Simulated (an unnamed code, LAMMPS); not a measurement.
# Site preference of a vacancy of La in amorphous 35La2O3-65GeO2 (mol %) (96 atoms), part 2 of 3

At which site of amorphous 35La2O3-65GeO2 (mol %) (96 atoms) does a vacancy of La cost least, and what about the site decides it?

unnamed code; Kohn-Sham DFT, PBE, PAW (set soft_2), plane waves.

The cell: 18 La, 17 Ge and 61 O. The quench rate of 50 K/ps is many orders above laboratory rates. The network of bonds at the start is that of the classical potential that made the cell. Sampling is at Γ alone, for a cell whose shortest periodic width is 12 Å. Spin–orbit coupling is left out.

So far. Step 2 (Single point at the start): The r.m.s. force at the start is 0.70 eV/Å. Step 3 (Relaxation): The relaxation converged after 21 steps, 6.16 eV below its start, with a largest force component of 0.020 eV/Å.

### 4. Single point at the relaxed geometry

The electronic structure is read at the final geometry, in a run of its own.

Input file input.yaml:

```yaml
crystal:
  lattice:
    - [11.70239, 0.0, 0.0]
    - [0.0, 11.70239, 0.0]
    - [0.0, 0.0, 11.70239]
  atoms:
    - { symbol: La, position: [0.47251, 0.62866, 0.70975] }
    - { symbol: La, position: [0.12559, 0.36166, 0.00359] }
    - { symbol: La, position: [0.43868, 0.45365, 0.09856] }
    - { symbol: La, position: [0.48552, 0.72713, 0.30973] }
    - { symbol: La, position: [0.3459, 0.09472, 0.06283] }
    - { symbol: La, position: [0.81469, 0.44241, 0.21703] }
    [... 84 atom lines left out ...]
    - { symbol: O, position: [0.96318, 0.52847, 0.35169] }
    - { symbol: O, position: [0.52361, 0.5532, 0.90926] }
    - { symbol: O, position: [0.61031, 0.78989, 0.13683] }
    - { symbol: O, position: [0.81166, 0.10012, 0.33816] }
    - { symbol: O, position: [0.72875, 0.40352, 0.89525] }
    - { symbol: O, position: [0.78156, 0.94852, 0.18426] }
kpoints:
  mp_grid: { grid: [1, 1, 1] }
hamiltonian:
  xc: pbe
scf:
  occupations: { method: gaussian, width: 0.05 }
output:
  forces: true
  stress: true
  populations: true
  dos:
    method: { smearing: { sigma: 0.1 } }
    de: 0.1
    projected: { site_lists: { Ge: [Ge], La: [La], O: [O] } }
  eigenvalues: true
  write_density: true
  write_potential: true
  volumetric_format: npy
```

The run is started by

```console
$ dft run input.yaml --threads 4 --pin off --max-ram 8192MiB --backend cpu --events-out ev --progress --plain --runs-dir out
```

Numbers of over 12 decimals in the logs are rounded to 6 here.

The program printed:

```text
La: projections on atomic orbitals take those of the free atom [Kr 4d10] 4f0 5s2 5p6 5d1 6s2, of charge +0.00 (hamiltonian.pseudopotentials.projection_atoms); the dataset's partial waves leave at most 1.9e-5 of an orbital's norm unspanned inside its sphere
[...]
Crystal: 96 atoms, lattice volume = 1602.595 Å³
Basis set: ecut = 420 eV, 31439 PW (Γ), exchange–correlation on 160×160×160 points (8 copies of the dense FFT grid, shifted against one another)
Bands: 497, of which v1, the nominal top of the filled ones, is band 401 counted from 1 (400 counted from 0)
Symmetry: 1 space group operations
[...]
k-points: 1
[...]
SCF iter   1: F=—  HF=-220216.516630 eV  |F-HF|=—  |Δ(HF+E_count)|=         —  Δρ=3.04e-3  dr2=1.64e-1  ethr=1.77e-3  ⟨swp⟩=5.0  Hψ=2000  notcnv=0
[...]
SCF iter  10: F=-220216.518918 eV  HF=-220216.518918 eV  |F-HF|=2.27e-8  |Δ(HF+E_count)|=   1.36e-7  Δρ=1.56e-6  dr2=5.00e-8  ethr=1.25e-11  ⟨swp⟩=17.0  Hψ=4160  notcnv=0
SCF 1 converged in 10 iterations: F = -220216.518918 eV  dr2 = 5.00e-8
[...]
WARN: The input density's exchange-correlation potential varies sharply where the density is thin. Do not read a vacuum level from v_tot or v_xc, or from such a field of the output density. On a cell that repeats whose density bears no net charge and no dipole along the vacuum's axis use v_es (v_loc + v_h of the components); [...]
SCF converged after 10 iterations
Free energy (F): -220216.518918 eV
[...]
Internal energy: -220216.518918 eV  (E = F + TS)
E sigma→0 (E₀):  -220216.518918 eV
Fermi energy:    7.511597 eV
[...]
--- Forces (eV/Å), atoms counted from 1 ---
  atom   1  La    -0.00107543    -0.00048357     0.00240335
  atom   2  La     0.00128036     0.00567875     0.00447400
  atom   3  La    -0.00117435    -0.00067582    -0.00031559
  atom   4  La    -0.00397027    -0.00228730    -0.01208038
  atom   5  La     0.00303379    -0.00012482     0.00011406
  atom   6  La    -0.00045319     0.00152857    -0.00023892
  atom   7  La    -0.00009606     0.00367829    -0.00545918
  atom   8  La     0.00249231     0.00108509    -0.00121960
  atom   9  La     0.00492386    -0.01083521     0.00416451
  atom  10  La    -0.00158862     0.00234732     0.00445739
  atom  11  La    -0.00377793     0.00304347    -0.00722670
  atom  12  La    -0.00067109     0.00718064     0.00280796
  atom  13  La    -0.01033534    -0.00561204     0.00454438
  atom  14  La     0.00116637     0.00304475     0.00014605
[...]
atom  95  O      0.00615839    -0.00373951     0.00002078
  atom  96  O     -0.00094290    -0.00208413    -0.00287775
  max |Σ_I F_I| component: 6.68e-5 eV/Å
--- Stress (GPa, compression-positive) ---
       -0.545381      -0.259455       0.442324
       -0.259455      -0.378512       0.724423
        0.442324       0.724423      -1.291346
  P = ⅓ Tr σ = -0.7384 GPa (-7.384 kbar)
--- Band table (eV) ---
[...]
--- Löwdin populations: 96 sites ---
  site symbol       q [e]
     0     La      9.7745
     1     La      9.9864
     2     La      9.9010
[...]
95      O      6.6967
  spilling = 0.003950 (of n_electrons = 802.000000)
```

Run time: 46 s. Hardware: 4 threads of Arm Neoverse V2, shared host; peak memory 2.4 GiB.

The program notes that the exchange-correlation potential is rough where the density is thin.

Read from the output:

```yaml
free_energy: -220216.5189 eV
free_energy_per_atom: -2293.9221 eV/atom
scf_cycles: 10
pressure: -0.7384 GPa
r_m_s_force_component: 0.00413 eV/Å
longest_force: 0.02248 eV/Å
fermi_energy: 7.512 eV
spacing_of_highest_filled_and_lowest_empty_level: 3.211 eV
spilling_of_the_projection: 0.00395
```

### 5. Vacancy of La, site La2

The site has 6 bonded neighbours (O6) at 2.45 Å on average, by cutoffs that count no bonds between two metal atoms or like ions. The change is made in the relaxed cell and the atoms are relaxed again, with spin allowed.

Input file input.yaml:

```yaml
crystal:
  lattice:
    - [11.70239, 0.0, 0.0]
    - [0.0, 11.70239, 0.0]
    - [0.0, 0.0, 11.70239]
  atoms:
    - { symbol: La, position: [0.47251, 0.62866, 0.70975] }
    - { symbol: La, position: [0.43868, 0.45365, 0.09856] }
    - { symbol: La, position: [0.48552, 0.72713, 0.30973] }
    - { symbol: La, position: [0.3459, 0.09472, 0.06283] }
    - { symbol: La, position: [0.81469, 0.44241, 0.21703] }
    [... atom lines 6 to 95 left out ...]
magnetization:
  spin_polarized: true
kpoints:
  mp_grid: { grid: [1, 1, 1] }
hamiltonian:
  xc: pbe
scf:
  occupations: { method: fermi_dirac, width: 0.025 }
  lower_state_search: "off"
output:
  forces: true
  eigenvalues: true
relax:
  f_tol: 0.05
  max_steps: 90
```

The program printed:

```text
[...]
Crystal: 95 atoms, lattice volume = 1602.595 Å³
Basis set: ecut = 420 eV, 31439 PW (Γ), exchange–correlation on 160×160×160 points (8 copies of the dense FFT grid, shifted against one another)
Bands: 493, of which v1, the nominal top of the filled ones, is band 396 counted from 1 (395 counted from 0)
Symmetry: 1 space group operations
[...]
k-points: 1
[...]
Starting moments: Σ|m| = 3.6 μB on 6 of 95 sites
[...]
SCF iter   1: F=—  HF=-214007.515953 eV  |F-HF|=—  |Δ(HF+E_count)|=         —  Δρ=1.18e-1 (↑1.18e-1 ↓1.18e-1)  dr2=2.37e3  dr2_m=9.10e-1  M=3.195 μB ∫|m|=4.442 μB  β_m=0.30  ethr=3.10e-3  ⟨swp⟩=5.0  Hψ=3459  notcnv=0
[...]
spin=Collinear: Kerker preconditioning applied to the charge; magnetization (m = ρ↑ − ρ↓) channel mixes plain (no charge-response kernel on spin).
SCF iter   2: F=—  HF=-214007.414829 eV  |F-HF|=—  |Δ(HF+E_count)|=   1.01e-1  Δρ=4.96e-2 (↑4.44e-2 ↓4.96e-2)  dr2=1.87e2  dr2_m=9.04e-1  M=1.050 μB ∫|m|=1.766 μB  β_m=0.30  ethr=3.10e-3  ⟨swp⟩=4.0  Hψ=3840  notcnv=0  defer=58
[...]
spin=Collinear: Resta preconditioning applied to the charge; magnetization (m = ρ↑ − ρ↓) channel mixes plain (no charge-response kernel on spin).
SCF iter   3: F=—  HF=-213979.258409 eV  |F-HF|=—  |Δ(HF+E_count)|=    2.82e1  Δρ=3.94e-2 (↑3.02e-2 ↓3.94e-2)  dr2=9.78e1  dr2_m=1.77e0  M=2.268 μB ∫|m|=2.842 μB  β_m=0.30  ethr=3.10e-3  ⟨swp⟩=4.0  Hψ=1974  notcnv=0  defer=156
SCF iter   4: F=—  HF=-213967.917209 eV  |F-HF|=—  |Δ(HF+E_count)|=    1.13e1  Δρ=3.18e-2 (↑2.21e-2 ↓3.18e-2)  dr2=5.88e1  dr2_m=1.23e0  M=2.784 μB ∫|m|=3.107 μB  β_m=0.30  ethr=3.10e-3  ⟨swp⟩=5.0  Hψ=2949  notcnv=0  defer=180
[...]
SCF iter   9: F=—  HF=-213952.948603 eV  |F-HF|=—  |Δ(HF+E_count)|=   1.16e-1  Δρ=1.67e-2 (↑3.96e-3 ↓1.67e-2)  dr2=1.14e1  dr2_m=7.72e-1  M=2.890 μB ∫|m|=3.239 μB  β_m=0.30  ethr=1.01e-3  ⟨swp⟩=8.0  Hψ=1420  notcnv=0  defer=184
[...]
spin-set hold released at iteration 9 (site moments contracting): the magnetisation degrees of freedom join the quasi-Newton model from the next iteration; the mixer history was flushed
SCF iter  10: F=—  HF=-213954.186447 eV  |F-HF|=—  |Δ(HF+E_count)|=    1.24e0  Δρ=3.03e-2 (↑4.19e-3 ↓3.03e-2)  dr2=3.36e1  dr2_m=2.86e0  M=2.975 μB ∫|m|=3.477 μB  β_m=0.17  ethr=1.01e-3  ⟨swp⟩=4.0  Hψ=1689  notcnv=0  defer=183  recentre
SCF iter  11: F=—  HF=-213952.626617 eV  |F-HF|=—  |Δ(HF+E_count)|=    1.56e0  Δρ=1.17e-2 (↑2.75e-3 ↓1.17e-2)  dr2=5.08e0  dr2_m=3.85e-1  M=2.999 μB ∫|m|=3.260 μB  β_m=0.14  ethr=1.01e-3  ⟨swp⟩=3.5  Hψ=1325  notcnv=0  defer=183
[...]
SCF iter  34: F=-213952.583825 eV  HF=-213952.583842 eV  |F-HF|=1.70e-5  |Δ(HF+E_count)|=   6.66e-6  Δρ=3.79e-5 (↑1.06e-5 ↓3.79e-5)  dr2=3.14e-5  dr2_m=6.50e-6  M=3.000 μB ∫|m|=3.276 μB  β_m=0.46  ethr=7.71e-9  ⟨swp⟩=5.0  Hψ=3640  notcnv=0
SCF iter  35: F=-213952.583832 eV  HF=-213952.583846 eV  |F-HF|=1.39e-5  |Δ(HF+E_count)|=   3.75e-6  Δρ=2.68e-5 (↑7.52e-6 ↓2.68e-5)  dr2=2.01e-5  dr2_m=2.88e-6  M=3.000 μB ∫|m|=3.276 μB  ethr=3.97e-9  ⟨swp⟩=3.0  Hψ=2867  notcnv=0
SCF 1 converged in 35 iterations: F = -213952.583832 eV  dr2 = 2.01e-5
[...]
relax step   1: F+E_penalty+E_count = -213952.58383191 eV  Δ(F+E_penalty+E_count) = +0.000e0 eV  max|allowed force component| = 1.303e0 eV/Å  Δτ_max = 0.0000 Å  (35 SCF iters, dr2 threshold 6.25e-5 eV, accepted)
[... from here on, the SCF cycles and remarks between the steps are left out ...]
relax step   2: F+E_penalty+E_count = -213953.32039433 eV  Δ(F+E_penalty+E_count) = -7.366e-1 eV  max|allowed force component| = 6.593e-1 eV/Å  Δτ_max = 0.1948 Å  (21 SCF iters, dr2 threshold 1.00e-4 eV, accepted)
relax step   3: F+E_penalty+E_count = -213953.62002205 eV  Δ(F+E_penalty+E_count) = -2.996e-1 eV  max|allowed force component| = 5.744e-1 eV/Å  Δτ_max = 0.1949 Å  (19 SCF iters, dr2 threshold 2.72e-5 eV, accepted)
relax step   4: F+E_penalty+E_count = -213953.84344080 eV  Δ(F+E_penalty+E_count) = -2.234e-1 eV  max|allowed force component| = 3.691e-1 eV/Å  Δτ_max = 0.2000 Å  (14 SCF iters, dr2 threshold 8.45e-5 eV, accepted)
relax step   5: F+E_penalty+E_count = -213953.96718165 eV  Δ(F+E_penalty+E_count) = -1.237e-1 eV  max|allowed force component| = 2.356e-1 eV/Å  Δτ_max = 0.1948 Å  (15 SCF iters, dr2 threshold 5.63e-5 eV, accepted)
relax step   6: F+E_penalty+E_count = -213954.02789338 eV  Δ(F+E_penalty+E_count) = -6.071e-2 eV  max|allowed force component| = 1.618e-1 eV/Å  Δτ_max = 0.2000 Å  (14 SCF iters, dr2 threshold 2.26e-5 eV, accepted)
relax step   7: F+E_penalty+E_count = -213954.05425987 eV  Δ(F+E_penalty+E_count) = -2.637e-2 eV  max|allowed force component| = 6.016e-2 eV/Å  Δτ_max = 0.0466 Å  (16 SCF iters, dr2 threshold 1.07e-5 eV, accepted)
relax step   8: F+E_penalty+E_count = -213954.02113566 eV  Δ(F+E_penalty+E_count) = +3.312e-2 eV  max|allowed force component| = 2.370e-1 eV/Å  Δτ_max = 0.2000 Å  (18 SCF iters, rejected (line search))
relax step   9: F+E_penalty+E_count = -213954.06875044 eV  Δ(F+E_penalty+E_count) = -1.449e-2 eV  max|allowed force component| = 7.483e-2 eV/Å  Δτ_max = 0.0897 Å  (17 SCF iters, accepted)
relax step  10: F+E_penalty+E_count = -213954.07367038 eV  Δ(F+E_penalty+E_count) = -4.920e-3 eV  max|allowed force component| = 8.540e-2 eV/Å  Δτ_max = 0.0621 Å  (19 SCF iters, accepted)
relax step  11: F+E_penalty+E_count = -213954.09012898 eV  Δ(F+E_penalty+E_count) = -1.646e-2 eV  max|allowed force component| = 8.083e-2 eV/Å  Δτ_max = 0.1500 Å  (15 SCF iters, dr2 threshold 7.29e-6 eV, accepted)
relax step  12: F+E_penalty+E_count = -213954.11383945 eV  Δ(F+E_penalty+E_count) = -2.371e-2 eV  max|allowed force component| = 1.514e-1 eV/Å  Δτ_max = 0.1904 Å  (15 SCF iters, dr2 threshold 5.85e-6 eV, accepted)
relax step  13: F+E_penalty+E_count = -213954.14412912 eV  Δ(F+E_penalty+E_count) = -3.029e-2 eV  max|allowed force component| = 1.653e-1 eV/Å  Δτ_max = 0.1961 Å  (14 SCF iters, dr2 threshold 2.05e-5 eV, accepted)
relax step  14: F+E_penalty+E_count = -213954.17127920 eV  Δ(F+E_penalty+E_count) = -2.715e-2 eV  max|allowed force component| = 2.220e-1 eV/Å  Δτ_max = 0.1974 Å  (18 SCF iters, dr2 threshold 2.73e-5 eV, accepted)
relax step  15: F+E_penalty+E_count = -213953.93242512 eV  Δ(F+E_penalty+E_count) = +2.389e-1 eV  max|allowed force component| = 8.451e-1 eV/Å  Δτ_max = 0.2000 Å  (13 SCF iters, dr2 threshold 4.93e-5 eV, rejected (line search))
relax step  16: F+E_penalty+E_count = -213954.19425303 eV  Δ(F+E_penalty+E_count) = -2.297e-2 eV  max|allowed force component| = 1.997e-1 eV/Å  Δτ_max = 0.0993 Å  (20 SCF iters, accepted)
relax step  17: F+E_penalty+E_count = -213954.19534420 eV  Δ(F+E_penalty+E_count) = -1.091e-3 eV  max|allowed force component| = 1.626e-1 eV/Å  Δτ_max = 0.0778 Å  (11 SCF iters, dr2 threshold 3.23e-5 eV, accepted)
relax step  18: F+E_penalty+E_count = -213954.15515344 eV  Δ(F+E_penalty+E_count) = +4.019e-2 eV  max|allowed force component| = 2.606e-1 eV/Å  Δτ_max = 0.1257 Å  (13 SCF iters, dr2 threshold 1.75e-5 eV, rejected (line search))
relax step  19: F+E_penalty+E_count = -213954.20942688 eV  Δ(F+E_penalty+E_count) = -1.408e-2 eV  max|allowed force component| = 8.407e-2 eV/Å  Δτ_max = 0.0437 Å  (20 SCF iters, accepted)
relax step  20: F+E_penalty+E_count = -213954.21299396 eV  Δ(F+E_penalty+E_count) = -3.567e-3 eV  max|allowed force component| = 3.962e-2 eV/Å  Δτ_max = 0.0212 Å  (15 SCF iters, accepted)
SCF converged after 15 iterations
Magnetization: 2.9532 μB (396.9766 up, 394.0234 down)
Absolute magnetization: 3.2818 μB (∫|ρ↑−ρ↓|, with the PAW one-centre terms)
[...]
Per-site moments (μB) at R_I (Å): [(0.000145327, 0.981999), (-0.00554544, 0.927802), (0.00866146, 0.964150), (0.000100738, 0.931837), (-0.00399558, 0.970609), [...]
Free energy (F): -213954.212994 eV
[...]
Internal energy: -213954.183010 eV  (E = F + TS)
E sigma→0 (E₀):  -213954.198002 eV
Entropy (-TS):   -0.029984 eV (-0.316 meV/atom)
Fermi energy:    5.557480 eV
[...]
Σ components = -213954.212994   (vs F -213954.212994, Δ=0.00e0)
--- Forces (eV/Å), atoms counted from 1 ---
  atom   1  La    -0.00692535    -0.01684201    -0.00114182
  atom   2  La    -0.02604507     0.00446099     0.01945987
  atom   3  La    -0.02351012    -0.03962494    -0.02298364
  atom   4  La    -0.00689709     0.00910819     0.00191042
[...]
atom  95  O     -0.00467312    -0.00479159    -0.00472547
  max |Σ_I F_I| component: 5.34e-5 eV/Å
--- Band table (eV) ---
[...]
--- Relaxed structure (20 steps of the walk, 17 accepted, 0 SCFs on fresh bases) ---
  F+E_penalty+E_count = -213954.21299396 eV   max|allowed force component| = 3.962e-2 eV/Å
  atoms:
    - { symbol: La, position: [0.462136, 0.620424, 0.708330] }
    - { symbol: La, position: [0.446260, 0.439201, 0.072014] }
    - { symbol: La, position: [0.492708, 0.718661, 0.311431] }
    - { symbol: La, position: [0.324500, 0.094991, 0.075672] }
[...]
- { symbol: O, position: [0.783564, 0.956289, 0.190919] }
```

The job ended after 29 min (4 threads; peak memory 4.1 GiB).

The relaxation converged after 20 steps, 1.63 eV below its start, with a largest force component of 0.040 eV/Å.

The surroundings of the place of the removed atom, after relaxation: 15 atoms, nearest first, with positions taken from that point. Atoms keep their numbers of the cell before the removal, where the removed atom was number 2.

| atom | x | y | z | distance (Å) | bonds | moment (μB) |
| --- | --- | --- | --- | --- | --- | --- |
| O39 | -2.46 | -0.21 | -0.50 | 2.52 | 2 | 0.09 |
| O77 | 0.97 | -2.45 | -0.83 | 2.76 | 2 | 0.00 |
| O56 | -0.07 | 0.21 | -2.80 | 2.80 | 3 | 0.01 |
| O51 | 1.79 | 1.11 | 1.89 | 2.83 | 2 | 0.52 |
| O46 | -1.82 | 1.38 | 1.78 | 2.89 | 3 | 0.57 |
| Ge24 | 0.17 | 1.93 | -2.44 | 3.11 | 4 | 0.00 |
| O83 | 1.37 | 2.51 | -1.29 | 3.13 | 2 | 0.01 |
| La12 | -1.96 | -1.30 | -2.57 | 3.48 | 7 | 0.01 |
| O61 | -1.45 | 2.55 | -2.07 | 3.59 | 3 | 0.00 |
| La13 | -1.83 | 3.27 | 0.29 | 3.76 | 7 | 0.00 |
| La11 | 0.18 | 1.96 | 3.25 | 3.80 | 6 | 0.00 |
| O65 | 3.66 | -0.82 | -0.83 | 3.84 | 3 | 0.00 |
| La3 | 3.75 | 0.91 | 0.80 | 3.94 | 7 | -0.01 |
| La5 | 2.33 | -3.12 | 0.84 | 3.98 | 5 | 0.00 |
| Ge34 | 0.56 | -3.27 | -2.29 | 4.04 | 4 | 0.00 |

The column of bonds counts only the pairs O-Ge within 2.17 Å, O-La within 3.19 Å; other neighbours, such as metal atoms beside each other in a compound, aren't counted, and periodic images can show an atom twice.

The largest move is 1.10 Å, by O37.

### 6. Vacancy of La, site La13

The site has 8 bonded neighbours (O8) at 2.57 Å on average. 

Input and log are left out; they have the form of those shown for this kind of step.

Run time: 15 min. Hardware: 4 threads of Arm Neoverse V2, shared host; peak memory 4.1 GiB.

The relaxation converged after 9 steps, 1.64 eV below its start, with a largest force component of 0.035 eV/Å.

(Part 2 of 3 ends here.)

[Logs are printed without paths, hosts, clocks, repeated set-up lines and the standing remarks that a program may print on its own settings, such as how far it seeks lower states.]

[Hosts, paths, dates, database ids (printed as entryN), source tags and the programs' standing remarks are cut or masked in the printed files.]
